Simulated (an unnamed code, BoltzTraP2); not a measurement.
# LuGaN2 (invented, CuAu-ordered zincblende type): deformation potentials from strained cells

What does a small strain do to the gap and valleys of LuGaN2 (invented, CuAu-ordered zincblende type)? The cell was relaxed beforehand at this level; its volume lies 20.6 % under that of the starting entry.

Main program and level: unnamed code; DFT PBEsol, scalar-relativistic, plane waves, PAW.

### Step 1. Set-up

The structure is tetragonal, space group P-4m2 (No. 115). Conventional cell: a = 3.402 Å, b = 3.402 Å, c = 4.769 Å, α = 90.00°, β = 90.00°, γ = 90.00°. Nearest to Ga lie 4 N at 2.00 Å. Lu has 4 N at 2.16 Å nearest. Nearest to N lie 2 Ga at 2.00 Å and 2 Lu at 2.16 Å. Farther neighbours and most contacts between anions are not listed.

Structure file:

```cif
data_structure
_symmetry_space_group_name_H-M 'P 1'
_symmetry_Int_Tables_number 1
_cell_length_a 3.4015
_cell_length_b 3.4015
_cell_length_c 4.7691
_cell_angle_alpha 90.000
_cell_angle_beta 90.000
_cell_angle_gamma 90.000
_cell_volume 55.18
loop_
_atom_site_label
_atom_site_type_symbol
_atom_site_fract_x
_atom_site_fract_y
_atom_site_fract_z
_atom_site_occupancy
Ga1 Ga 0.00000 0.00000 0.00000 1
Lu2 Lu 0.50000 0.50000 0.50000 1
N3 N 0.00000 0.50000 0.22208 1
N4 N 0.50000 0.00000 0.77792 1
```

### Step 2. Tight relaxation

The runs that follow take small differences, which need a base closer to rest than an ordinary relaxation gives.

The input, input.yaml:

```yaml
crystal:
  lattice:
    - [3.401514596, 0.0, 0.0]
    - [0.0, 3.401514596, 0.0]
    - [0.0, 0.0, 4.7691485068]
  atoms:
    - { symbol: Ga, position: [0.0, 0.0, 0.0] }
    - { symbol: Lu, position: [0.5, 0.5, 0.5] }
    - { symbol: "N", position: [0.0, 0.5, 0.2220842965] }
    - { symbol: "N", position: [0.5, 0.0, 0.7779157035] }
kpoints:
  mp_grid: { grid: [8, 8, 6] }
hamiltonian:
  xc: pbesol
scf:
  occupations: { method: fixed }
output:
  forces: true
  stress: true
  eigenvalues: true
  write_density: true
  write_potential: true
  elf: true
  volumetric_format: npy
relax:
  adjacent_minimum: "off"
  f_tol: 0.001
  max_steps: 60
  cell: { stress_tol: 0.01 }
```

Launch:

```bash
> dft run input.yaml --threads 2 --pin off --max-ram 5120MiB --backend cpu --events-out ev --progress --plain --runs-dir out
```

Numbers of over 12 decimals in the logs are rounded to 6 here.

Output:

```text
Engine: dft, x86_64-unknown-linux-gnu
Pseudopotentials: kind: paw
Pseudopotential: Ga, paw, valence charge 13, recommended cutoff 420 eV (normal), Ga.paw
Pseudopotential: Lu, paw, valence charge 25, recommended cutoff 420 eV (normal), Lu.paw
Pseudopotential: N, paw, valence charge 5, recommended cutoff 420 eV (normal), N.paw
Functional definition: PBEsol
  exchange = pbesol_x
[...]
F+E_penalty+E_count = -19115.42895832 eV   max|allowed force component| = 9.026e-4 eV/Å   (the final SCF, on the basis selected at the relaxed cell)
  cell:  # Å, volume = 55.1805 Å³
    - [3.401514596, 0.0, 0.0]
    - [0.0, 3.401514596, 0.0]
    - [0.0, 0.0, 4.7691485068]
  atoms:
    - { symbol: Ga, position: [0.0, 0.0, 0.0] }
    - { symbol: Lu, position: [0.5, 0.5, 0.500000] }
    - { symbol: N, position: [0.0, 0.5, 0.222084] }
    - { symbol: N, position: [0.5, 0.0, 0.777916] }
[key lines of the parts left out:]
SCF converged after 8 iterations
Free energy (F): -19115.428958 eV
Fermi energy:    11.396880 eV
P = ⅓ Tr σ = -0.0054 GPa (-0.054 kbar)
```

It took 19 s on 2 threads of AMD EPYC 7R43, shared host; peak memory 0.41 GiB.

Little changed from the start: no atom moved by 0.005 Å and no cell edge by 0.1 %.

This step gave:

| Property | Result |
| --- | --- |
| free energy | -19115.4290 eV |
| pressure | -0.005393 GPa |
| energy per atom | -4778.8572 eV |
| volume per atom | 13.80 Å³ |
| VBM k | -0.5, -0.5, 0 |
| CBM k | 0, 0, 0 |
| gap on the ground-state mesh | 1.012 eV |
| direct gap on the ground-state mesh | 2.045 eV |

### Step 3. Effective masses

Central differences along 13 directions give the curvature at each extremum. Two step lengths are used, which the caption names.

input.yaml, the sections that differ from step 2:

```yaml
scf:
  occupations: { method: gaussian, width: 0.01 }
  n_extra_bands: 10
output:
  eigenvalues: true
  eigenstates:
    kpoints:
      - [0.0, 0.0, 0.0]
      - [0.004330943, 0.0, 0.0]
      - [0.0, 0.004330943, 0.0]
      - [0.0, 0.0, 0.006072268]
      - [0.003062439, 0.003062439, 0.0]
      - [0.003062439, -0.003062439, 0.0]
      - [0.003062439, 0.0, 0.004293742]
      - [0.003062439, 0.0, -0.004293742]
      [... 151 more points cut here ...]
checkpoint:
  read: start.run
  write: ck
  compress: false
  write_wavefunctions: false
  write_every: 100000
# crystal, kpoints, hamiltonian: as in step 2
# relax: removed
```

Output:

```text
Warning: checkpoint.read: basis.xc_grid differs: saved 2, current 1 (points along each axis for each point of the dense box; where the key is left out runs that use forces, runs that use the stress, dielectric runs by a finite field, finite-displacement phonons, runs of phonons.displacement_patterns under a GGA or a meta-GGA, phonons by method: dfpt, dielectric runs by the response, runs on support functions, runs on [...]
[...]
--- Band table (eV; the first three rows and the last of 60) ---
  k-point 0: bands = [... 20 lower, 9.7494, 10.0757, 10.3639, 10.3639, 12.4089, 13.5500, 16.7941, 18.6655, ... 6 higher]
  k-point 1: bands = [... 20 lower, 9.4933, 9.7580, 10.6884, 10.6884, 12.9473, 13.8956, 16.9158, 18.6733, ... 6 higher]
  k-point 2: bands = [... 20 lower, 9.2265, 9.2532, 11.1021, 11.1021, 14.1275, 14.7197, 16.8246, 18.2802, ... 6 higher]
  k-point 59: bands = [... 20 lower, 9.7855, 9.7855, 10.0049, 10.0388, 14.7929, 14.7929, 16.4595, 19.0002, ... 6 higher]
[key lines of the parts left out:]
SCF converged after 7 iterations
Free energy (F): -19115.428956 eV
Fermi energy:    11.902871 eV
```

It took 22 s on 2 threads; peak memory 0.44 GiB.

Numbers from this step:

```yaml
gap: 1.012 eV
least_direct_gap_at_the_extrema: 2.045 eV
```

Principal masses from central differences at 0.008 and 0.03 1/Å; none where several bands meet, where no mass tensor could be fitted or where the gap at the point is too small for a parabola. Band extrema:

| band | point | k1 | k2 | k3 | valleys in the zone | degeneracy | E - E_VBM (eV) | direct gap there (eV) | m1 (m_e) | m2 (m_e) | m3 (m_e) | DOS mass of one valley (m_e) | conductivity mass (m_e) | non-parabolicity (1/eV) |
| --- | --- | --- | --- | --- | --- | --- | --- | --- | --- | --- | --- | --- | --- | --- |
| conduction | Γ | 0 | 0 | 0 | 1 | 1 | 1.012 | 2.045 | 0.206 | 0.206 | 0.301 | 0.233 | 0.23 | - |
| valence | M | -0.5 | -0.5 | 0 | 1 | 1 | 0 | 2.672 | 0.953 | 2.54 | 2.54 | 1.83 | 1.63 | - |
| valence | Z | 0 | 0 | -0.5 | 1 | 2 | -0.1257 | 3.727 | - | - | - | - | - | - |

The refined gap is 1.012 eV, within a few meV of the value on the ground-state mesh. Spin–orbit coupling is left out, and with these heavy atoms it can move the edges and change the masses.

### Step 4. Strained cell: uniform, +0.5 %

Uniform scaling of the cell gives the volume potentials and the stiffness against it.

The cell differs from the one that the last finished run ended in (a 3.402 → 3.419 Å, b 3.402 → 3.419 Å, c 4.769 → 4.793 Å).

The input, input.yaml:

```yaml
crystal:
  lattice:
    - [3.418522169, 0.0, 0.0]
    - [0.0, 3.418522169, 0.0]
    - [0.0, 0.0, 4.7929942493]
  atoms:
    - { symbol: Ga, position: [0.0, 0.0, 0.0] }
    - { symbol: Lu, position: [0.5, 0.5, 0.5] }
    - { symbol: "N", position: [0.0, 0.5, 0.2220842965] }
    - { symbol: "N", position: [0.5, 0.0, 0.7779157035] }
kpoints:
  mp_grid: { grid: [6, 6, 6] }
hamiltonian:
  xc: pbesol
scf:
  occupations: { method: gaussian, width: 0.01 }
  n_extra_bands: 7
output:
  forces: true
  stress: true
  eigenvalues: true
  eigenstates: { kpoints: [[0.0, 0.0, 0.0], [0.5, 0.5, 0.0]] }
  write_potential: true
  volumetric_format: npy
relax:
  adjacent_minimum: "off"
  f_tol: 0.002
  max_steps: 30
```

Output:

```text
[...]
k-point 39: bands = [... 20 lower, 9.5628, 9.5628, 9.7916, 9.8068, 14.5459, 14.5459, 16.2089, 18.6031, ... 3 higher]
--- Relaxed structure (3 steps of the walk, 3 accepted, 0 SCFs on fresh bases) ---
  F+E_penalty+E_count = -19115.42087645 eV   max|allowed force component| = 2.676e-6 eV/Å
  atoms:
    - { symbol: Ga, position: [0, 0.0, 0.0] }
    - { symbol: Lu, position: [0.5, 0.5, 0.5] }
    - { symbol: N, position: [0, 0.5, 0.222605] }
    - { symbol: N, position: [0.5, 0.0, 0.777395] }
[key lines of the parts left out:]
SCF converged after 6 iterations
Free energy (F): -19115.420876 eV
Fermi energy:    11.631482 eV
P = ⅓ Tr σ = -2.1505 GPa (-21.505 kbar)
```

It took 18 s on 2 threads; peak memory 0.4 GiB.

Hardly anything moved in the relaxation; the energy changed by under 0.2 meV an atom.

A gap read on the k-mesh alone can miss the band edges.

From the run's Fermi level; bands 1 to 24 are filled. Levels at the listed points:

| k1 | k2 | k3 | band 22 (eV) | band 23 (eV) | band 24 (eV) | band 25 (eV) | band 26 (eV) | band 27 (eV) |
| --- | --- | --- | --- | --- | --- | --- | --- | --- |
| 0 | 0 | 0 | -1.769 | -1.486 | -1.486 | 0.4801 | 1.698 | 4.89 |
| 0.5 | 0.5 | 0 | -2.332 | -2.332 | -0.4801 | 2.191 | 2.932 | 2.932 |

The pressure is -2.15 GPa.

### Step 5. Strained cell: uniform, -0.5 %

The same strain reversed: the difference of the two runs gives the linear term.

The cell differs from the one that the last finished run ended in (a 3.419 → 3.385 Å, b 3.419 → 3.385 Å, c 4.793 → 4.745 Å).

Edit input.yaml of step 4 so:

```diff
@@ -2,5 +2,5 @@
   lattice:
-    - [3.418522169, 0.0, 0.0]
-    - [0.0, 3.418522169, 0.0]
-    - [0.0, 0.0, 4.7929942493]
+    - [3.384507023, 0.0, 0.0]
+    - [0.0, 3.384507023, 0.0]
+    - [0.0, 0.0, 4.7453027643]
   atoms:
```

Output:

```text
[...]
Crystal: 4 atoms, lattice volume = 54.357 Å³
Basis set: ecut = 420 eV, 1055 PW (Γ), exchange–correlation on 48×48×64 points (8 copies of the dense FFT grid, shifted against one another)
Bands: 31, of which v1, the nominal top of the filled ones, is band 24 counted from 1 (23 counted from 0)
Symmetry: 8 space group operations
[...]
k-point 39: bands = [... 20 lower, 10.0153, 10.0153, 10.2245, 10.2771, 15.0453, 15.0453, 16.7157, 19.4061, ... 3 higher]
--- Relaxed structure (3 steps of the walk, 3 accepted, 0 SCFs on fresh bases) ---
  F+E_penalty+E_count = -19115.42072031 eV   max|allowed force component| = 4.022e-5 eV/Å
  atoms:
    - { symbol: Ga, position: [0, 0.0, 0.0] }
    - { symbol: Lu, position: [0.5, 0.5, 0.5] }
    - { symbol: N, position: [0, 0.5, 0.221573] }
    - { symbol: N, position: [0.5, 0.0, 0.778427] }
[key lines of the parts left out:]
SCF converged after 5 iterations
Free energy (F): -19115.420720 eV
Fermi energy:    12.180735 eV
P = ⅓ Tr σ = 2.2779 GPa (22.779 kbar)
```

It took 17 s on 2 threads; peak memory 0.4 GiB.

No atom moved by 0.005 Å in the relaxation.

From the run's Fermi level; bands 1 to 24 are filled. Levels at the listed points:

| k1 | k2 | k3 | band 22 (eV) | band 23 (eV) | band 24 (eV) | band 25 (eV) | band 26 (eV) | band 27 (eV) |
| --- | --- | --- | --- | --- | --- | --- | --- | --- |
| 0 | 0 | 0 | -1.886 | -1.591 | -1.591 | 0.5315 | 1.595 | 4.892 |
| 0.5 | 0.5 | 0 | -2.461 | -2.461 | -0.5315 | 2.138 | 2.925 | 2.925 |

The pressure is 2.28 GPa.

### Step 6. Strained cell: along x, +0.5 %

A stretch along x gives the potentials and stresses for that axis.

The cell differs from the one that the last finished run ended in (a 3.385 → 3.419 Å, b 3.385 → 3.402 Å, c 4.745 → 4.769 Å).

Edit input.yaml of step 5 so:

```diff
@@ -2,5 +2,5 @@
   lattice:
-    - [3.384507023, 0.0, 0.0]
-    - [0.0, 3.384507023, 0.0]
-    - [0.0, 0.0, 4.7453027643]
+    - [3.418522169, 0.0, 0.0]
+    - [0.0, 3.401514596, 0.0]
+    - [0.0, 0.0, 4.7691485068]
   atoms:
```

Output:

```text
[...]
Crystal: 4 atoms, lattice volume = 55.456 Å³
Basis set: ecut = 420 eV, 1059 PW (Γ), exchange–correlation on 48×48×64 points (8 copies of the dense FFT grid, shifted against one another)
Bands: 31, of which v1, the nominal top of the filled ones, is band 24 counted from 1 (23 counted from 0)
Symmetry: 4 space group operations
[...]
k-point 63: bands = [... 20 lower, 9.7074, 9.7211, 9.9315, 9.9690, 14.7100, 14.7263, 16.3956, 18.8696, ... 3 higher]
--- Relaxed structure (4 steps of the walk, 4 accepted, 0 SCFs on fresh bases) ---
  F+E_penalty+E_count = -19115.42538533 eV   max|allowed force component| = 1.411e-3 eV/Å
  atoms:
    - { symbol: Ga, position: [0.0, 0.0, -0.000115558] }
    - { symbol: Lu, position: [0.5, 0.5, 0.499507] }
    - { symbol: N, position: [0.0, 0.5, 0.222519] }
    - { symbol: N, position: [0.5, 0.0, 0.778090] }
[key lines of the parts left out:]
SCF converged after 6 iterations
Free energy (F): -19115.425385 eV
Fermi energy:    11.812268 eV
P = ⅓ Tr σ = -0.7394 GPa (-7.394 kbar)
```

Elapsed: 33 s, on 2 threads; peak memory 0.44 GiB.

Hardly anything moved in the relaxation; the energy changed by under 0.2 meV an atom.

From the run's Fermi level; bands 1 to 24 are filled. Levels at the listed points:

| k1 | k2 | k3 | band 22 (eV) | band 23 (eV) | band 24 (eV) | band 25 (eV) | band 26 (eV) | band 27 (eV) |
| --- | --- | --- | --- | --- | --- | --- | --- | --- |
| 0 | 0 | 0 | -1.802 | -1.539 | -1.506 | 0.4956 | 1.66 | 4.89 |
| 0.5 | 0.5 | 0 | -2.374 | -2.365 | -0.4956 | 2.193 | 2.913 | 2.939 |

### Step 7. Strained cell: along x, -0.5 %

The opposite sign, so that central differences cancel the even orders.

The cell differs from the one that the last finished run ended in (a 3.419 → 3.385 Å).

Edit input.yaml of step 6 so:

```diff
@@ -2,3 +2,3 @@
   lattice:
-    - [3.418522169, 0.0, 0.0]
+    - [3.384507023, 0.0, 0.0]
     - [0.0, 3.401514596, 0.0]
```

Output:

```text
[...]
Crystal: 4 atoms, lattice volume = 54.905 Å³
Basis set: ecut = 420 eV, 1059 PW (Γ), exchange–correlation on 48×48×64 points (8 copies of the dense FFT grid, shifted against one another)
Bands: 31, of which v1, the nominal top of the filled ones, is band 24 counted from 1 (23 counted from 0)
Symmetry: 4 space group operations
[...]
--- Relaxed structure (4 steps of the walk, 4 accepted, 0 SCFs on fresh bases) ---
  F+E_penalty+E_count = -19115.42532555 eV   max|allowed force component| = 4.351e-4 eV/Å
  atoms:
    - { symbol: Ga, position: [0.0, 0.0, 0.000141098] }
    - { symbol: Lu, position: [0.5, 0.500000, 0.500498] }
    - { symbol: N, position: [0.0, 0.500000, 0.221649] }
    - { symbol: N, position: [0.5, 0.0, 0.777712] }
[key lines of the parts left out:]
SCF converged after 6 iterations
Free energy (F): -19115.425326 eV
Fermi energy:    11.994812 eV
P = ⅓ Tr σ = 0.7366 GPa (7.366 kbar)
```

The job ended after 33 s (2 threads; peak memory 0.4 GiB).

No atom moved by 0.005 Å in the relaxation.

From the run's Fermi level; bands 1 to 24 are filled. Levels at the listed points:

| k1 | k2 | k3 | band 22 (eV) | band 23 (eV) | band 24 (eV) | band 25 (eV) | band 26 (eV) | band 27 (eV) |
| --- | --- | --- | --- | --- | --- | --- | --- | --- |
| 0 | 0 | 0 | -1.852 | -1.57 | -1.537 | 0.5152 | 1.635 | 4.893 |
| 0.5 | 0.5 | 0 | -2.429 | -2.42 | -0.5152 | 2.139 | 2.917 | 2.945 |

[end of part 1 of 2]

[Launcher and loader lines and one remark on files are left out of these logs.]

[Logs are printed without paths, hosts, clocks, repeated set-up lines and the standing remarks that a program may print on its own settings, such as how far it seeks lower states.]

[Hosts, paths, dates, database ids (printed as entryN), source tags and the programs' standing remarks are cut or masked in the printed files.]
